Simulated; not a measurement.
# GeH/GeH (chair bilayer): band gap by G0W0 on PBEsol

Wanted: the fundamental gap of GeH/GeH (chair bilayer) with a many-body correction, and what it costs.

Program: an electronic-structure code. Level of theory: PBEsol, then G0W0 on it, plane waves, PAW. Results are calculated unless marked as measured.

### 1. Set-up

The cell holds 8 atoms: 4 Ge and 4 H. Cell: a = 3.990 Å, b = 3.990 Å, c = 42.200 Å, α = 90.0°, β = 90.0°, γ = 120.0°. Regions: layer 1 (GeH), 4 atoms (2 Ge and 2 H); layer 2 (GeH), 4 atoms (2 Ge and 2 H). Vacuum lies along c.

Coordinates:

```cif
data_structure
_symmetry_space_group_name_H-M 'P 1'
_symmetry_Int_Tables_number 1
_cell_length_a 3.9904
_cell_length_b 3.9904
_cell_length_c 42.2000
_cell_angle_alpha 90.000
_cell_angle_beta 90.000
_cell_angle_gamma 120.000
_cell_volume 581.93
loop_
_atom_site_label
_atom_site_type_symbol
_atom_site_fract_x
_atom_site_fract_y
_atom_site_fract_z
_atom_site_occupancy
Ge1 Ge 0.33333 0.66667 0.44154 1
Ge2 Ge 0.66667 0.33333 0.42402 1
H3 H 0.33333 0.66667 0.47826 1
H4 H 0.66667 0.33333 0.38739 1
Ge5 Ge 0.00000 0.00000 0.57598 1
Ge6 Ge 0.33333 0.66667 0.55846 1
H7 H 0.00000 0.00000 0.61261 1
H8 H 0.33333 0.66667 0.52174 1
```

The structure was relaxed with PBEsol-D3(BJ). The runs that relaxed it are not among those shown. The Coulomb interaction is cut off across the vacuum.

### 2. The PBEsol band structure

The cheap functional maps the bands first; the places of the edges decide which points the dearer methods must see.

This step: DFT, PBEsol, plane waves, PAW; PAW set soft_1.

input.yaml

```yaml
crystal:
  lattice:
    - [3.9903670635, 0.0, 0.0]
    - [-1.9951835318, 3.4557592474, 0.0]
    - [0.0, 0.0, 42.2]
  atoms:
    - { symbol: Ge, position: [0.3333333333, 0.6666666667, 0.4415440296] }
    - { symbol: Ge, position: [0.6666666667, 0.3333333333, 0.4240204101] }
    - { symbol: H, position: [0.3333333333, 0.6666666667, 0.478260385] }
    - { symbol: H, position: [0.6666666667, 0.3333333333, 0.387388856] }
    - { symbol: Ge, position: [0.0, 0.0, 0.5759795899] }
    - { symbol: Ge, position: [0.3333333333, 0.6666666667, 0.5584559704] }
    - { symbol: H, position: [0.0, 0.0, 0.612611144] }
    - { symbol: H, position: [0.3333333333, 0.6666666667, 0.521739615] }
  periodic: [true, true, false]
kpoints:
  mp_grid: { grid: [6, 6, 1] }
  band_path:
    path:
      - [0, 0, 0]
      - [0.5, 0, 0]
      - [0.3333333333333, 0.3333333333333, 0]
      - [0, 0, 0]
    npoints: 10
hamiltonian:
  xc: pbesol
  pseudopotentials: { kind: paw, paw: { folder: soft_1 }, xc_functional: pbe }
scf:
  occupations: { method: fermi_dirac, width: 0.02 }
  n_extra_bands: 6
output:
  eigenvalues: true
  write_density: true
  write_potential: true
  elf: true
  volumetric_format: npy
```

On the command line:

```sh
$ dft run input.yaml --threads 4 --pin off --max-ram 17510MiB --backend cpu --events-out ev --progress --plain --runs-dir out
```

Numbers of over 12 decimals in the logs are rounded to 6 here.

The log of the run:

```text
scf.n_extra_bands = 6 over 30 filled bands (N_el = 60.0): the run solves 36 bands
Engine: dft, aarch64-unknown-linux-gnu
Pseudopotentials: kind: paw
Pseudopotential: Ge, paw, valence charge 14, recommended cutoff 420 eV (normal), soft_1/Ge.paw
Pseudopotential: H, paw, valence charge 1, recommended cutoff 420 eV (normal), soft_1/H.paw
Functional definition: PBEsol
  exchange = pbesol_x
  correlation = pbesol_c
Crystal: 8 atoms, lattice volume = 581.927 Å³
Basis set: ecut = 420 eV, 11481 PW (Γ)
Bands: 36, of which v1, the nominal top of the filled ones, is band 30 counted from 1 (29 counted from 0)
Symmetry: 12 space group operations
Space group: P-3m1 (ITA 164), of the structure as read, at distance tolerance 8.3e-5 Å
k-points: 7 of 36
Non-local potential: Ge, projectors of the file, l = 0: 2, l = 1: 2, l = 2: 3, l = 3: 1
Non-local potential: H, projectors of the file, l = 0: 2, l = 1: 1
PAW form: soft (Blöchl's): semilocal exchange-correlation on the pseudo side does not see the compensation charge
PAW frozen core: Ge, regenerated for the run's functional, and the local potential with it (the file was generated under x = pbe(κ = 0.804, μ = 0.219515), c = pbe(β = 0.066725))
PAW one-centre angular grid: Ge, 590 points (default); XC on 64 Gauss nodes
PAW one-centre angular grid: H, 110 points (default); XC on 64 Gauss nodes
Initial density: superposition of atomic densities (neutral atoms: chi_scale 0, normalization atom)
Initial wavefunctions: pseudopotential atomic-orbital guess
Functional: x = pbesol(κ = 0.804, μ = 0.123457), c = pbesol(β = 0.046)
SCF iter   1: F=—  HF=-17076.546440 eV  |F-HF|=—  |Δ(HF+E_count)|=         —  Δρ=2.57e-2  dr2=3.30e0  ethr=3.10e-3  ⟨swp⟩=12.0  Hψ=1317  notcnv=0
preconditioner: auto → Resta (q_TF=auto, 1.868 Å⁻¹)  ε∞=1.6  [insulator: Δε(μ)=1.298 eV  Ē_g=9.226 eV  σ=0.020 eV  W_gap=1.00  n_scr=54 (ndim 8)  ℏωp=6.9 eV  f_vac=0.722  D(μ)=0.00/eV (n_scr^D=0)  ε∞_Penn≈1.6  vacuum switching on, ρ_ref=6.2e-3 e/Å³]
SCF iter   2: F=—  HF=-17075.749044 eV  |F-HF|=—  |Δ(HF+E_count)|=   7.97e-1  Δρ=1.12e-2  dr2=6.77e-1  ethr=3.10e-3  ⟨swp⟩=3.1  Hψ=414  notcnv=0  defer=9
SCF iter   3: F=—  HF=-17075.579167 eV  |F-HF|=—  |Δ(HF+E_count)|=   1.70e-1  Δρ=1.43e-3  dr2=2.94e-2  ethr=1.13e-3  ⟨swp⟩=3.6  Hψ=390  notcnv=0  defer=9
SCF iter   4: F=—  HF=-17075.576674 eV  |F-HF|=—  |Δ(HF+E_count)|=   2.49e-3  Δρ=7.69e-4  dr2=1.47e-2  ethr=4.90e-5  ⟨swp⟩=5.0  Hψ=461  notcnv=0  defer=9
SCF iter   5: F=—  HF=-17075.575343 eV  |F-HF|=—  |Δ(HF+E_count)|=   1.33e-3  Δρ=2.93e-4  dr2=1.04e-3  ethr=2.46e-5  ⟨swp⟩=3.0  Hψ=352  notcnv=0  defer=9
SCF iter   6: F=—  HF=-17075.575653 eV  |F-HF|=—  |Δ(HF+E_count)|=   3.10e-4  Δρ=7.24e-5  dr2=7.29e-5  ethr=1.73e-6  ⟨swp⟩=3.4  Hψ=523  notcnv=0  defer=9
SCF iter   7: F=—  HF=-17075.575725 eV  |F-HF|=—  |Δ(HF+E_count)|=   7.25e-5  Δρ=1.82e-5  dr2=2.14e-6  ethr=1.22e-7  ⟨swp⟩=2.4  Hψ=458  notcnv=0  defer=9
SCF iter   8: F=—  HF=-17075.575729 eV  |F-HF|=—  |Δ(HF+E_count)|=   3.11e-6  Δρ=4.35e-6  dr2=1.05e-7  ethr=3.56e-9  ⟨swp⟩=3.0  Hψ=483  notcnv=0  defer=9
SCF iter   9: F=-17075.575729 eV  HF=-17075.575729 eV  |F-HF|=8.74e-9  |Δ(HF+E_count)|=   2.31e-7  Δρ=1.44e-6  dr2=1.21e-8  ethr=1.67e-10  ⟨swp⟩=16.3  Hψ=1187  notcnv=0
SCF 1 converged in 9 iterations: F = -17075.575729 eV  dr2 = 1.21e-8
  greatest PAW one-centre occupation: 0.998 electrons in one spin orbital (limit 2), on the Ge atom at site 4 (counted from 0), in its partial waves of l = 2
NSCF: frozen V_eff on 31 k-points
WARN: The output density's exchange-correlation potential varies sharply where the density is thin. Do not read a vacuum level from v_tot or v_xc, or from such a field of the output density. On a cell that repeats whose density bears no net charge and no dipole along the vacuum's axis use v_es (v_loc + v_h of the components); under efield.dipole_correction with no amplitude use v_es + v_field, which holds any externa [...]
SCF converged after 9 iterations
Free energy (F): -17075.575729 eV
Harris-Foulkes:  -17075.575729 eV  (|F-HF|=8.74e-9)
Internal energy: -17075.575729 eV  (E = F + TS)
E sigma→0 (E₀):  -17075.575729 eV
Fermi energy:    -4.210974 eV
--- Per-component energies (eV) ---
  E_band       = -1345.734212
  E_kinetic    = 422.866707
  E_local      = -181184.371228  (includes V_loc(G=0)·N_el)
  E_nonlocal   = 884.157998
  E_hartree    = 90006.300351
  E_xc         = -317.106382
  E_vxc        = -303.252722  (∫ρ·V_xc dr)
  E_paw        = -7896.352952  (= ΣΔE_a)
  E_vpaw       = -1177.741185  (= ΣTr[D̂ρ^β])
  E_aug_tail   = -0.003511  (compensation charges beyond the density's cutoff)
  E_ewald      = 81005.261537
  E_core_change = 3.671751  (= ΣΔE_core)
  E_smearing   = -0.000000  (= −TS)
  E_closure    = 0.000000  (closes the sum)
  Σ components = -17075.575729   (vs F -17075.575729, Δ=0.00e0)
--- Band table (eV; the first three rows and the last of 7) ---
  k-point 0: bands = [... 26 lower, -4.8372, -4.8372, -4.8250, -4.8250, -3.6195, -3.4923, -1.2516 (-1.2516°), -0.6743, ... 2 higher]
  k-point 1: bands = [... 26 lower, -6.9358, -6.6923, -5.3885, -5.3745, -2.3538, -2.2638, -1.0532 (-1.0532°), -0.6530 (-0.6530°), ... 2 higher]
  k-point 2: bands = [... 26 lower, -7.8178, -7.0474, -6.1432, -6.1284, -2.8418, -2.6719, -0.9375, -0.7737, ... 2 higher]
  k-point 6: bands = [... 26 lower, -8.2843, -7.9416, -7.9416, -7.3971, -0.9417, -0.8365, -0.8365, -0.1149, ... 2 higher]
  ° read free of the cell's end (the report's vacuum.weakly_bound_levels)
```

It took 8 s on 4 threads of Arm Neoverse V1, shared host; peak memory 0.96 GiB; 31 s of CPU time.

The column dr2 measures how far the density is from self-consistency, as an energy; F and HF (Harris–Foulkes) agree once it is small.

This step gave:

```yaml
filled_bands: 30
gap: 1.206 eV
valence_top_at: Γ
conduction_bottom_at: Γ
least_direct_gap: 1.206 eV
cell_height: 42.2 Å
thickness_between_outer_atoms: 9.504 Å
ionisation_potential_top_face: 4.825 eV
electron_affinity_top_face: 3.619 eV
```

The gap is direct, at Γ.

Electronic bands along the path, in eV, zero at the top of the highest nominally filled band:

```
  point  band 27  band 28  band 29  band 30  band 31  band 32  band 33  band 34
      Γ    -0.01    -0.01     0.00     0.00     1.21     1.33     3.57     4.15
halfway    -2.85    -2.07    -0.98    -0.96     2.22     2.37     3.93     4.39
      M    -3.11    -2.45    -1.61    -1.60     1.87     1.99     3.49     3.56
halfway    -3.15    -2.66    -2.62    -2.40     3.41     3.49     3.91     3.95
      K    -3.46    -3.12    -3.12    -2.57     3.88     3.99     3.99     4.71
halfway    -2.95    -2.24    -1.70    -1.62     3.57     3.85     3.87     4.00
      Γ    -0.01    -0.01     0.00     0.00     1.21     1.33     3.57     4.15
```

ELF in the ca plane at fractional y = 0.667, with atoms of Ge and H within 0.2 Å of it. It is the smooth field of the valence electrons, not physical close to the nuclei.

Ten even steps from '0' (0.00 × 1e-1) to '9' (9.94 × 1e-1), each cell a mean:
```
00000000000000001355432345542000000000145543
00000000000000002466543344431000000000134443
00000000000000001345422345542100000000245553
00000000000000000011112466653334101443346664
00000000000000000000002455444689514886444554
00000000000000000000002443114899716998421244
00000000000000000000002442323899827998413244
00000000000000000000002443124799716998421344
00000000000000000000002455444688404886444565
00000000000000000011112466653233101332346664
```
Columns run along c (16.0 Å, from fractional 0.22 to 0.60 of the cell), rows up along a (4.0 Å). Atoms in or near the plane, at fractional coordinates: Ge at (0.44, 0.33), H at (0.48, 0.33), Ge at (0.56, 0.33), H at (0.52, 0.33).

Valence density in the ca plane at fractional y = 0.667, with atoms of Ge and H within 0.2 Å of it. It is the smooth field of the valence electrons, not physical close to the nuclei.

Ten steps, logarithmic in the rise over the least value, from '0' (0 e/Å³) to '9' (34 e/Å³), each cell a mean:
```
00000000000000000000000011100000000000000110
00000000000000000000000011000000000000000110
00000000000000000000000011100000000000001110
00000000000000000000000011110000000000011110
00000000000000000000000012221110000011122210
00000000000000000000000025763222100122267521
00000000000000000000000126984233101232389721
00000000000000000000000014762221000122257421
00000000000000000000000011221100000001122210
00000000000000000000000011110000000000011110
```
Columns run along c (16.0 Å, from fractional 0.22 to 0.60 of the cell), rows up along a (4.0 Å). Atoms in or near the plane, at fractional coordinates: Ge at (0.44, 0.33), H at (0.48, 0.33), Ge at (0.56, 0.33), H at (0.52, 0.33).

### 3. The quasiparticle correction

G0W0 replaces the xc potential by the self-energy, built once from these orbitals. Only a window of levels is corrected, while the sums run over the empty bands that the input names. This step takes PAW set soft_1 files.

This step: G0W0 on PBEsol, plane waves, PAW; PAW set soft_1.

input.yaml, the sections that differ from step 2:

```yaml
kpoints:
  mp_grid: { grid: [6, 6, 1] }
scf:
  occupations: { method: fixed }
  convergence: { dr2_threshold: 1.0e-10 }
gw:
  n_empty_bands: 538
  ecut_chi: 55.0
  qp_bands: [v2, c2]
  qp_kpoints: band_edges
  screening: { model: contour_deformation }
# crystal, hamiltonian: as in step 2
# output: removed
```

The log of the run:

```text
[...]
Crystal: 8 atoms, lattice volume = 581.927 Å³
Basis set: ecut = 420 eV, 11481 PW (Γ)
Bands: 38, of which v1, the nominal top of the filled ones, is band 30 counted from 1 (29 counted from 0)
Symmetry: 12 space group operations
[...]
k-points: 7 of 36
[...]
SCF iter   1: F=—  HF=-17076.543368 eV  |F-HF|=—  |Δ(HF+E_count)|=         —  Δρ=2.56e-2  dr2=3.29e0  ethr=3.10e-3  ⟨swp⟩=6.3  Hψ=1021  notcnv=0  defer=39
[...]
SCF iter  11: F=-17075.575729 eV  HF=-17075.575729 eV  |F-HF|=2.00e-10  |Δ(HF+E_count)|=  4.40e-10  Δρ=1.06e-7  dr2=4.08e-11  ethr=1.00e-12  ⟨swp⟩=19.0  Hψ=1535  notcnv=0
SCF 1 converged in 11 iterations: F = -17075.575729 eV  dr2 = 4.08e-11
[...]
NSCF: frozen V_eff on 7 k-points
G₀W₀ screening: q 1/7
[... further progress lines ...]
SCF converged after 11 iterations
Free energy (F): -17075.575729 eV
[...]
Internal energy: -17075.575729 eV  (E = F + TS)
E sigma→0 (E₀):  -17075.575729 eV
Fermi energy:    -4.825068 eV
[...]
--- Band table (eV; the first three rows and the last of 7) ---
  k-point 0: bands = [... 26 lower, -4.8372, -4.8372, -4.8251, -4.8251, -3.6195, -3.4923, -1.2516 (-1.2516°), -0.6743, ... 4 higher]
  k-point 1: bands = [... 26 lower, -6.9358, -6.6924, -5.3885, -5.3745, -2.3538, -2.2638, -1.0533 (-1.0533°), -0.6530 (-0.6530°), ... 4 higher]
  k-point 2: bands = [... 26 lower, -7.8178, -7.0474, -6.1432, -6.1285, -2.8418, -2.6719, -0.9375, -0.7737, ... 4 higher]
  k-point 6: bands = [... 26 lower, -8.2843, -7.9416, -7.9416, -7.3971, -0.9417, -0.8365, -0.8365, -0.1149, ... 4 higher]
  ° read free of the cell's end (the report's vacuum.weakly_bound_levels)
--- G₀W₀: contour deformation, 6 samples at zero and on the imaginary axis and 2 off it, 36 q-points, 538 empty bands' worth ---
  eigenvalues of the whole cell's RPA ε∞ on this k-mesh (on a slab, of 1 + 4πα/V) = 1.1803, 5.3813, 5.3813; static W/v taken at q = 0 is 0.382052
  bands read: the sum over 568 bands ends inside a degenerate multiplet in 1 slot, whose members it reads at an even weight; the widest, k=0: bands 568 to 569 (counted from 1) at 1/2 each
  gw.qp_kpoints: band_edges: 4 of 7 stored k-points solved, in 1 pass; an edge of the gap read off the rows below is read off those points alone
    valence top: of the k-points left out ik 4 came nearest to being solved in a further pass, in band 30 (counted from 1, as in the quasiparticle table): it holds the edge there only if its correction is more favourable than any solved in that band by at least 1.622 eV; those differ by 0.109 eV
    conduction bottom: of the k-points left out ik 5 came nearest to being solved in a further pass, in band 31 (counted from 1, as in the quasiparticle table): it holds the edge there only if its correction is more favourable than any solved in that band by at least 1.924 eV; those differ by 0.213 eV
    ik  band        ε_KS         Σx   Σc(E_QP)       V_xc       Z   E_QP_lin       E_QP  E_QP is
     0    29     -4.8251   -15.5065     1.0481   -14.1838  0.7197    -5.1040    -5.0997  root
     0    30     -4.8251   -15.5065     1.0481   -14.1838  0.7197    -5.1040    -5.0997  root
     0    31     -3.6195   -10.4668    -3.1040   -14.3009  0.7296    -2.8457    -2.8893  root
     0    32     -3.4923   -10.4275    -3.1412   -14.2830  0.7256    -2.7332    -2.7779  root
     1    29     -5.3885   -15.2477     1.2046   -13.7300  0.7145    -5.7073    -5.7015  root
     1    30     -5.3745   -15.2737     1.2018   -13.7608  0.7148    -5.6913    -5.6856  root
     1    31     -2.3538    -8.7605    -3.4079   -12.7793  0.7251    -1.7153    -1.7429  root
     1    32     -2.2638    -8.8631    -3.4472   -12.9285  0.7213    -1.6162    -1.6456  root
     2    29     -6.1432   -15.1957     1.5201   -13.3089  0.7067    -6.5186    -6.5100  root
     2    30     -6.1285   -15.2225     1.5171   -13.3407  0.7071    -6.5016    -6.4931  root
     2    31     -2.8418    -7.7534    -3.3457   -11.6165  0.7303    -2.3069    -2.3245  root
     2    32     -2.6719    -8.0092    -3.4010   -11.9389  0.7248    -2.1231    -2.1432  root
     3    29     -6.4359   -15.2035     1.6482   -13.1700  0.7035    -6.8307    -6.8212  root
     3    30     -6.4210   -15.2306     1.6455   -13.2018  0.7038    -6.8136    -6.8043  root
     3    31     -2.9514    -8.0926    -3.3510   -11.9766  0.7282    -2.3993    -2.4183  root
     3    32     -2.8337    -8.0627    -3.3671   -11.9439  0.7255    -2.3012    -2.3196  root
```

Wall time 5.5 min (4 threads); peak memory 4.7 GiB; 22 min of CPU time.

Numbers from this step:

```yaml
bands_summed: 568
plane_waves_in_the_screening_matrix: 585
q_points_in_the_mesh: 36
g0w0_gap_on_the_mesh: 2.210 eV
k_of_the_valence_top: 0, 0, 0
k_of_the_conduction_bottom: 0, 0, 0
starting_gap_on_the_mesh: 1.206 eV
z_at_the_valence_top: 0.7197
z_at_the_conduction_bottom: 0.7296
least_direct_g0w0_gap_on_the_computed_points: 2.210 eV
```

The gap on the mesh goes from 1.21 eV to 2.21 eV, a correction of +1.00 eV. Between the two edge states, bare exchange in place of the xc potential would open the gap by 5.16 eV, and correlation takes back 4.15 eV.

Limits: finite bands, cutoff and mesh; coarse mesh for a sheet; no spin-orbit coupling. v1 is the top filled band, c1 the lowest empty one. The levels before and after the correction (eV, zero at the valence-band top of each column):

```
           conduction bottom  valence top
Kohn-Sham               1.21         0.00
     G0W0               2.21         0.00
```

```
             level  occupation  energy (eV)
Kohn-Sham  Γ v2-v1           2        0.000
Kohn-Sham     Γ c1           0        1.206
Kohn-Sham     Γ c2           0        1.333
     G0W0  Γ v2-v1           2        0.000
     G0W0     Γ c1           0        2.210
     G0W0     Γ c2           0        2.322
```

(Part 1 of 2 ends here.)

[Paths, hosts, dates, memory and timing lines, banners, echoed tables and standing remarks are left out of the program output.]

[Logs are printed without paths, hosts, clocks, repeated set-up lines and the standing remarks that a program may print on its own settings, such as how far it seeks lower states.]

[Runs of the session that timed out or met a known fault of the program may be left out.]

[Cells called generated may have been cut or substituted from an entry of the Crystallography Open Database or the Materials Project.]

[Hosts, paths, dates, database ids (printed as entryN), source tags and the programs' standing remarks are cut or masked in the printed files.]
